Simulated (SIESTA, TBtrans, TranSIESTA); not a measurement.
## Green-function transport: Re chain with one bond drawn out by 0.3 Å, first of a series

Aim: the trend of the conductance over a series that starts from Re chain with one bond drawn out by 0.3 Å. The current runs along the third cell vector; the first and last atoms are layers of the leads.

Main program and level: SIESTA 5.4.2, TranSIESTA 5.4.2 and TBtrans 5.4.2; LDA, numerical atomic orbitals (DZP), PseudoDojo norm-conserving files converted to PSML; Green functions with half-infinite leads, in the first sound run; inputs show where later runs differ.

## (1) Starting point

The cell holds 12 atoms: 12 Re. Cell: a = 9.000 Å, b = 9.000 Å, c = 27.300 Å, α = 90.0°, β = 90.0°, γ = 90.0°. Regions: left electrode layer, 4 atoms (4 Re); scattering region, 4 atoms (4 Re); right electrode layer, 4 atoms (4 Re). Vacuum lies along a and b. The structure's axis is c.

Coordinates:

```xyz
12
Lattice="9.0000 0.0000 0.0000 0.0000 9.0000 0.0000 0.0000 0.0000 27.3000" Properties=species:S:1:pos:R:3
Re    4.5000    4.5000    1.1250
Re    4.5000    4.5000    3.3750
Re    4.5000    4.5000    5.6250
Re    4.5000    4.5000    7.8750
Re    4.5000    4.5000   10.1250
Re    4.5000    4.5000   12.3750
Re    4.5000    4.5000   14.9250
Re    4.5000    4.5000   17.1750
Re    4.5000    4.5000   19.4250
Re    4.5000    4.5000   21.6750
Re    4.5000    4.5000   23.9250
Re    4.5000    4.5000   26.1750
```

## (2) One principal layer of the lead

The half-infinite leads enter through self-energies, which come from the Hamiltonian of one bulk principal layer. This run also gives the lead's Fermi level, to which the junction is matched.

The input, ELEC.fdf:

```
SystemLabel ELEC
NumberOfAtoms 4
NumberOfSpecies 1
%block ChemicalSpeciesLabel
  1 75 Re
%endblock ChemicalSpeciesLabel
LatticeConstant 1.0 Ang
%block LatticeVectors
  9.000000 0.000000 0.000000
  0.000000 9.000000 0.000000
  0.000000 0.000000 9.000000
%endblock LatticeVectors
AtomicCoordinatesFormat Ang
%block AtomicCoordinatesAndAtomicSpecies
  4.500000 4.500000 1.125000 1
  4.500000 4.500000 3.375000 1
  4.500000 4.500000 5.625000 1
  4.500000 4.500000 7.875000 1
%endblock AtomicCoordinatesAndAtomicSpecies
XC.Functional LDA
XC.Authors PW92
PAO.BasisSize DZP
PAO.EnergyShift 0.01 Ry
PAO.SplitNorm 0.15
Mesh.Cutoff 300 Ry
ElectronicTemperature 300 K
Spin non-polarized
MaxSCFIterations 200
SCF.MustConverge true
SCF.DM.Tolerance 0.0001
SCF.H.Tolerance 0.001 eV
SCF.Mixer.Method Pulay
SCF.Mixer.Weight 0.1
SCF.Mixer.History 10
WriteMullikenPop 1
%block kgrid.MonkhorstPack
  1 0 0 0.0
  0 1 0 0.0
  0 0 34 0.0
%endblock kgrid.MonkhorstPack
Diag.ParallelOverK true
TS.HS.Save true
TS.DE.Save true
```

Command:

```
> OMP_NUM_THREADS=1 mpirun -n 4 siesta ELEC.fdf > s0.lead.out
```

Output:

```text
[set-up: chosen lines alone; mixer, timer, moment and ruler lines and repeats of a warning are left out throughout]
                           *  WELCOME TO SIESTA  *
reinit: Reading from file ELEC.fdf
reinit: System Label: ELEC
Semicore shell(s) with  8 electrons included in the valence for Re
%block PAO.Basis                 # Define Basis set
# WARNING: This information might be incomplete!
Re                    5                    # Species label, number of l-shells
 n=5   0   1                         # n, l, Nzeta
   2.694
   1.000
 n=6   0   2                         # n, l, Nzeta
   6.355      4.668
   1.000      1.000
 n=5   1   1                         # n, l, Nzeta
   3.189
   1.000
 n=6   1   1                         # n, l, Nzeta
   6.355
   1.000
 n=5   2   2                         # n, l, Nzeta
   5.317      3.659
   1.000      1.000
%endblock PAO.Basis
siesta: System type = chain
initatomlists: Number of atoms, orbitals, and projectors:      4    76   128
redata: Spin configuration                          = none
redata: Mesh Cutoff                                 =   300.0000 Ry
redata: Max. number of SCF Iter                     =      200
Total number of electrons:    60.000000
siesta: k-grid: Number of k-points = 18
Attempting to read DM from file... Failed...
InitMesh: MESH = 96 x 96 x 96 = 884736
InitMesh: Mesh cutoff (required, used) =   300.000   314.456 Ry
[...]
iscf     Eharris(eV)        E_KS(eV)     FreeEng(eV)     dDmax    Ef(eV) dHmax(eV)
   scf:    1    -9405.925099    -9418.685332    -9418.701389  1.006416 -1.920744  9.938440
   scf:    2    -9422.924664    -9420.886847    -9420.903975  0.151697 -2.400427  7.687369
   scf:    3    -9425.596772    -9424.087669    -9424.103320  0.447324 -4.033617  0.378972
   scf:    4    -9424.079991    -9424.092259    -9424.110141  0.026973 -4.145252  0.407900
   scf:    5    -9424.110560    -9424.103486    -9424.121670  0.023563 -4.051625  0.078962
   scf:    6    -9424.103205    -9424.103743    -9424.122150  0.011455 -4.010247  0.071559
   scf:    7    -9424.104882    -9424.104421    -9424.122426  0.004134 -4.030246  0.011426
   scf:    8    -9424.104202    -9424.104316    -9424.122440  0.000894 -4.030901  0.005780
   scf:    9    -9424.104329    -9424.104322    -9424.122442  0.000149 -4.030597  0.003368
   scf:   10    -9424.104351    -9424.104337    -9424.122444  0.000253 -4.030043  0.000545
   scf:   11    -9424.104337    -9424.104337    -9424.122444  0.000009 -4.030016  0.000672
SCF Convergence by DM+H criterion
max |DM_out - DM_in|         :     0.0000091969
max |H_out - H_in|      (eV) :     0.0006723435
SCF cycle converged after 11 iterations
[...]
siesta: E_KS(eV) =            -9424.1043
[...]
Max    0.000000    constrained
[...]
siesta: Final energy (eV):
siesta:  Band Struct. =   -1936.696388
siesta:       Kinetic =    2619.737840
siesta:       Hartree =    6894.590139
siesta:         Edftu =       0.000000
siesta:       Eso     =       0.000000
siesta:    Ext. field =       0.000000
siesta:         Exch. =   -1695.394210
siesta:         Corr. =    -164.150759
siesta:     Bulk bias =       0.000000
siesta:   Exch.-corr. =   -1859.544970
siesta:  Ion-electron =  -16977.723842
siesta:       Ion-ion =    -101.163505
siesta:       Ekinion =       0.000000
siesta: D3 dispersion =       0.000000
siesta:         Total =   -9424.104337
siesta:         Fermi =      -4.030016
[...]
WARNING: BASIS_ENTHALPY and BASIS_HARRIS_ENTHALPY files are deprecated. They will be removed in future releases.
[...]
Mulliken Atomic Populations:
Atom #   charge [q] valence [e]  Species
     1     0.000000   15.000000  Re
     2    -0.000000   15.000000  Re
     3     0.000000   15.000000  Re
     4    -0.000000   15.000000  Re
--------------------
 Total    -0.000000
[...]
Job completed
Job completed
```

Elapsed: 2.3 s, on 4 MPI ranks of Arm Neoverse V2, shared host; peak memory 0.7 GiB.

Numbers from this step:

- free energy: -9424.1224 eV
- Fermi energy: -4.030 eV
- orbitals: 76
- largest coupling past the next principal layer: 0 eV

SIESTA lists orbital radii in bohr. The longest on the lead's atoms, 6.36 bohr, is 3.36 Å, so two such orbitals overlap up to 6.73 Å; the nearest atoms of layers two apart are 11.25 Å apart. The projectors of the pseudopotentials let the Hamiltonian reach a little farther than the overlap.

A principal layer may touch only the next one. The stored Hamiltonian has no element past the next layer.

## (3) Self-consistent junction, 0 V, case stretch 0.3 Å

This step: LDA, numerical atomic orbitals (DZP), PseudoDojo norm-conserving files converted to PSML; open system by non-equilibrium Green functions (TranSIESTA 5.4.2).

The scattering region is made self-consistent with the leads attached; the density comes from a contour in the complex plane, and the charge is free to flow in or out.

The input, DEV.fdf:

```
SystemLabel DEV
NumberOfAtoms 12
NumberOfSpecies 1
%block ChemicalSpeciesLabel
  1 75 Re
%endblock ChemicalSpeciesLabel
LatticeConstant 1.0 Ang
%block LatticeVectors
  9.000000 0.000000 0.000000
  0.000000 9.000000 0.000000
  0.000000 0.000000 27.300000
%endblock LatticeVectors
AtomicCoordinatesFormat Ang
%block AtomicCoordinatesAndAtomicSpecies
  4.500000 4.500000 1.125000 1
  4.500000 4.500000 3.375000 1
  4.500000 4.500000 5.625000 1
  4.500000 4.500000 7.875000 1
  4.500000 4.500000 10.125000 1
  4.500000 4.500000 12.375000 1
  4.500000 4.500000 14.925000 1
  4.500000 4.500000 17.175000 1
  4.500000 4.500000 19.425000 1
  4.500000 4.500000 21.675000 1
  4.500000 4.500000 23.925000 1
  4.500000 4.500000 26.175000 1
%endblock AtomicCoordinatesAndAtomicSpecies
XC.Functional LDA
XC.Authors PW92
PAO.BasisSize DZP
PAO.EnergyShift 0.01 Ry
PAO.SplitNorm 0.15
Mesh.Cutoff 300 Ry
ElectronicTemperature 300 K
Spin non-polarized
MaxSCFIterations 200
SCF.MustConverge true
SCF.DM.Tolerance 0.002
SCF.H.Tolerance 0.03 eV
TS.SCF.DM.Tolerance 0.0001
TS.SCF.H.Tolerance 2.205e-04 Ry
SCF.Mixer.Method Pulay
SCF.Mixer.Weight 0.1
SCF.Mixer.History 10
WriteMullikenPop 1
%block kgrid.MonkhorstPack
  1 0 0 0.0
  0 1 0 0.0
  0 0 6 0.0
%endblock kgrid.MonkhorstPack
%block TS.Elecs
  Left
  Right
%endblock TS.Elecs
%block TS.Elec.Left
  HS ELEC.TSHS
  DM-init bulk
  chemical-potential Left
  semi-inf-direction -A3
  electrode-position 1
  bulk true
  Eta 0.0001 eV
  Out-of-core true
  tbt.Out-of-core false
%endblock TS.Elec.Left
%block TS.Elec.Right
  HS ELEC.TSHS
  DM-init bulk
  chemical-potential Right
  semi-inf-direction +A3
  electrode-position end -1
  bulk true
  Eta 0.0001 eV
  Out-of-core true
  tbt.Out-of-core false
%endblock TS.Elec.Right
%block TS.ChemPots
  Left
  Right
%endblock TS.ChemPots
%block TS.ChemPot.Left
  mu V/2
  contour.eq
    begin
      C-Left
      T-Left
    end
%endblock TS.ChemPot.Left
%block TS.Contour.C-Left
  part circle
  from -110.0 eV + V/2 to -10 kT + V/2
  points 40
  method g-legendre
%endblock TS.Contour.C-Left
%block TS.Contour.T-Left
  part tail
  from prev to inf
  points 10
  method g-fermi
%endblock TS.Contour.T-Left
%block TS.ChemPot.Right
  mu -V/2
  contour.eq
    begin
      C-Right
      T-Right
    end
%endblock TS.ChemPot.Right
%block TS.Contour.C-Right
  part circle
  from -110.0 eV - V/2 to -10 kT - V/2
  points 40
  method g-legendre
%endblock TS.Contour.C-Right
%block TS.Contour.T-Right
  part tail
  from prev to inf
  points 10
  method g-fermi
%endblock TS.Contour.T-Right
TS.Elecs.Neglect.Principal true
TS.Contours.Eq.Pole 2.5 eV
%block TS.Contours.nEq
  neq
%endblock TS.Contours.nEq
%block TS.Contour.nEq.neq
  part line
  from -|V|/2 - 5 kT to |V|/2 + 5 kT
  delta 0.02 eV
  method mid-rule
%endblock TS.Contour.nEq.neq
SaveElectrostaticPotential true
DM.UseSaveDM true
SolutionMethod transiesta
TS.Voltage 0 eV
TS.SCF.dQ.Converge false
TS.Contours.nEq.Eta 0.005 eV
```

Command:

```
> OMP_NUM_THREADS=1 mpirun -n 4 siesta DEV.fdf > s0.scf0.out
```

Output:

```text
[set-up: chosen lines alone; mixer, timer, moment and ruler lines and repeats of a warning are left out throughout]
                           *  WELCOME TO SIESTA  *
reinit: Reading from file DEV.fdf
reinit: System Label: DEV
Semicore shell(s) with  8 electrons included in the valence for Re
# WARNING: This information might be incomplete!
siesta: System type = chain
initatomlists: Number of atoms, orbitals, and projectors:     12   228   384
redata: Spin configuration                          = none
redata: Mesh Cutoff                                 =   300.0000 Ry
redata: Max. number of SCF Iter                     =      200
Total number of electrons:   180.000000
siesta: k-grid: Number of k-points = 4
ts: Voltage                                         =    0.0000 Volts
ts: Electronic temperature                          =  300.000000 K
ts: Solution method                                 =    BTD
ts:           >> Electrodes <<
ts: >> Left
ts:   Semi-infinite direction for electrode         = negative wrt. E3
ts:   Chemical shift                                =    0.000000 eV
ts:   Electronic temperature                        =  300.000000 K
ts:   Bulk H, S in electrode region                 =    T
ts: >> Right
ts:   Semi-infinite direction for electrode         = positive wrt. E3
ts:   Chemical shift                                =    0.000000 eV
ts:   Electronic temperature                        =  300.000000 K
ts:   Bulk H, S in electrode region                 =    T
ts:            >> Residual contour <<
ts:    Number of poles                              =   16
ts:          >> Equilibrium contour <<
 Left principal cell is perfect!
 Right principal cell is perfect!
Attempting to read DM, EDM from TSDE file... Failed...
Attempting to read DM from file... Failed...
transiesta: Initialization run using siesta
InitMesh: MESH = 96 x 96 x 288 = 2654208
InitMesh: Mesh cutoff (required, used) =   300.000   307.583 Ry
[...]
iscf     Eharris(eV)        E_KS(eV)     FreeEng(eV)     dDmax    Ef(eV) dHmax(eV)
   scf:    1   -28217.533551   -28254.042637   -28254.100457  1.194656 -1.915365 14.987328
   scf:    2   -28223.991239   -28248.997384   -28249.040351  0.401600 -2.540529 14.772203
   scf:    3   -28089.131739   -28220.233450   -28220.269924  0.867158 -2.405800 44.988587
   scf:    4   -28250.782368   -28243.187637   -28243.240125  0.366619 -3.443435 30.630376
   scf:    5   -28269.928329   -28271.368636   -28271.441897  0.530702 -4.018601  1.216406
   scf:    6   -28271.499905   -28271.482595   -28271.553775  0.029843 -4.105112  1.214134
   scf:    7   -28270.831239   -28271.377646   -28271.444306  0.060003 -4.194545  2.245869
   scf:    8   -28271.549001   -28271.469916   -28271.535684  0.012066 -4.184626  1.706641
   scf:    9   -28271.651277   -28271.584320   -28271.644578  0.027195 -4.161150  0.639616
   scf:   10   -28271.608248   -28271.600078   -28271.659687  0.008434 -4.150433  0.209930
   scf:   11   -28271.599183   -28271.601177   -28271.661480  0.006261 -4.135385  0.061363
   scf:   12   -28271.602049   -28271.601817   -28271.662300  0.002351 -4.136458  0.022074
   scf:   13   -28271.599402   -28271.600756   -28271.662307  0.003230 -4.140162  0.024158
   scf:   14   -28271.601893   -28271.601367   -28271.662428  0.001516 -4.138034  0.010484
SCF Convergence by DM+H criterion
max |DM_out - DM_in|         :     0.0015162071
max |H_out - H_in|      (eV) :     0.0104844610
SCF cycle converged after 14 iterations
[...]
*  WELCOME TO TRANSIESTA  *
[...]
transiesta: Initializing bulk DM in electrodes.
[...]
transiesta: Charge distribution, target =    180.00000
Total charge                  [Q]  :    179.96414
Device                        [D]  :     58.64853
Left                          [E1] :    58.66895
Left                 / device [C1] :     1.32333
Right                         [E2] :    58.66895
Right                / device [C2] :     1.32334
Other                         [O]  :      1.33105
Excess charge                [dQ]  : -3.58591E-02
ts-q:         D        E1        C1        E2        C2         dQ
ts-q:    58.774    58.669     1.314    58.669     1.310  0.665E-01
[...]
iscf     Eharris(eV)        E_KS(eV)     FreeEng(eV)     dDmax    Ef(eV) dHmax(eV)
ts-scf:    1   -34269.896069   -34269.908931   -34269.908931  0.029235 -4.138034  0.794061
ts-q:    58.304    58.669     1.298    58.669     1.305 -0.424E+00
ts-scf:    2   -34262.749956   -34266.919793   -34266.919793  0.068901 -4.138034  4.238967
ts-q:    58.706    58.669     1.315    58.669     1.317  0.636E-02
ts-scf:    3   -34273.177001   -34270.259699   -34270.259699  0.058754 -4.138034  0.245343
ts-q:    58.700    58.669     1.317    58.669     1.316  0.190E-02
ts-scf:    4   -34270.377615   -34270.320574   -34270.320574  0.004688 -4.138034  0.118683
ts-q:    58.703    58.669     1.320    58.669     1.320  0.122E-01
ts-scf:    5   -34271.170811   -34270.745418   -34270.745418  0.003538 -4.138034  0.112730
ts-q:    58.700    58.669     1.321    58.669     1.321  0.108E-01
ts-scf:    6   -34270.930700   -34270.838384   -34270.838384  0.003312 -4.138034  0.104366
ts-q:    58.693    58.669     1.323    58.669     1.323  0.738E-02
ts-scf:    7   -34271.192237   -34271.015733   -34271.015733  0.003596 -4.138034  0.031567
ts-q:    58.696    58.669     1.322    58.669     1.322  0.792E-02
ts-scf:    8   -34270.838326   -34270.927028   -34270.927028  0.001375 -4.138034  0.042292
ts-q:    58.694    58.669     1.322    58.669     1.322  0.572E-02
ts-scf:    9   -34270.917730   -34270.922540   -34270.922540  0.000991 -4.138034  0.013074
ts-q:    58.692    58.669     1.322    58.669     1.322  0.418E-02
ts-scf:   10   -34270.918036   -34270.920384   -34270.920384  0.000265 -4.138034  0.010402
ts-q:    58.691    58.669     1.322    58.669     1.322  0.403E-02
ts-scf:   11   -34270.910315   -34270.915361   -34270.915361  0.000507 -4.138034  0.012068
ts-q:    58.693    58.669     1.322    58.669     1.322  0.507E-02
ts-scf:   12   -34270.916288   -34270.915765   -34270.915765  0.000139 -4.138034  0.002457
ts-q:    58.693    58.669     1.322    58.669     1.322  0.519E-02
ts-scf:   13   -34270.918964   -34270.917358   -34270.917358  0.000022 -4.138034  0.001301
SCF Convergence by DM+H criterion
max |DM_out - DM_in|         :     0.0000215992
max |H_out - H_in|      (eV) :     0.0013011642
     Q(TS) - Q(dev)          :     0.0051894793
SCF cycle converged after 13 iterations
[...]
siesta: E_KS(eV) =           -28272.2370
[...]
Max    1.808568    constrained
[...]
Max    1.808568    constrained
[...]
transiesta: Charge distribution, target =    180.00000
Total charge                  [Q]  :    180.00519
Device                        [D]  :     58.69272
Left                          [E1] :    58.66895
Left                 / device [C1] :     1.32175
Right                         [E2] :    58.66895
Right                / device [C2] :     1.32176
Other                         [O]  :      1.33105
Excess charge                [dQ]  :  5.18948E-03
[...]
siesta: Final energy (eV):
siesta:  Band Struct. =   -5828.415653
siesta:       Kinetic =    7850.029473
siesta:       Hartree =   20512.207573
siesta:         Edftu =       0.000000
siesta:       Eso     =       0.000000
siesta:    Ext. field =       0.000000
siesta:         Exch. =   -5083.096335
siesta:         Corr. =    -492.265441
siesta:     Bulk bias =       0.000000
siesta:   Exch.-corr. =   -5575.361777
siesta:  Ion-electron =  -50603.253279
siesta:       Ion-ion =    -455.859041
siesta:       Ekinion =       0.000000
siesta: D3 dispersion =       0.000000
siesta:         Total =  -28272.237050
ts:         E-dN  =       0.000000
ts:     Band Stru =   -1960.858807
ts:       Kinetic =    2624.195424
ts:      Ion-elec =  -51376.099538
ts:         Total =  -34270.917358
siesta:         Fermi =      -4.138034
siesta: Atomic forces (eV/Ang):
siesta:      1    0.000000   -0.000000    0.007083
siesta:      2   -0.000000   -0.000000    0.011618
siesta:      3    0.000000   -0.000000    0.028355
siesta:      4   -0.000000    0.000000   -0.108206
siesta:      5    0.000000    0.000000    1.808493
siesta:      6    0.000000    0.000000   -0.315408
siesta:      7   -0.000000   -0.000000    0.315281
siesta:      8   -0.000000    0.000000   -1.808568
siesta:      9    0.000000   -0.000000    0.108210
siesta:     10   -0.000000   -0.000000   -0.028275
siesta:     11   -0.000000   -0.000000   -0.011556
siesta:     12   -0.000000   -0.000000   -0.007027
siesta: ----------------------------------------
siesta:    Tot   -0.000000   -0.000000    0.000000
[...]
WARNING: BASIS_ENTHALPY and BASIS_HARRIS_ENTHALPY files are deprecated. They will be removed in future releases.
[...]
Mulliken Atomic Populations:
Atom #   charge [q] valence [e]  Species
     1     0.000000   15.000000  Re
     2    -0.000000   15.000000  Re
     3    -0.000483   15.000483  Re
     4     0.005133   14.994867  Re
     5    -0.038999   15.038999  Re
     6     0.031764   14.968236  Re
     7     0.031784   14.968216  Re
     8    -0.039032   15.039032  Re
     9     0.005128   14.994872  Re
    10    -0.000484   15.000484  Re
    11     0.000000   15.000000  Re
    12    -0.000000   15.000000  Re
--------------------
 Total    -0.005189
[...]
dhscf: Vacuum level (max, mean) =    0.057266    0.037835 eV
[...]
Job completed
Job completed
```

The job ended after 11 s (4 MPI ranks; peak memory 0.99 GiB).

This step gave:

```yaml
orbitals: 228
excess_charge_of_the_open_region: 0.00519 e
```

The open region is not held to a fixed charge; it ends 0.0052 electron over neutrality, which is small.

(Continued in part 2 of 5.)

[Logs are printed without paths, hosts, clocks, repeated set-up lines and the standing remarks that a program may print on its own settings, such as how far it seeks lower states.]

[Hosts, paths, dates, database ids (printed as entryN), source tags and the programs' standing remarks are cut or masked in the printed files.]

[The hand estimate by Mott's formula is printed only where it lies within 25 % of the full integral.]
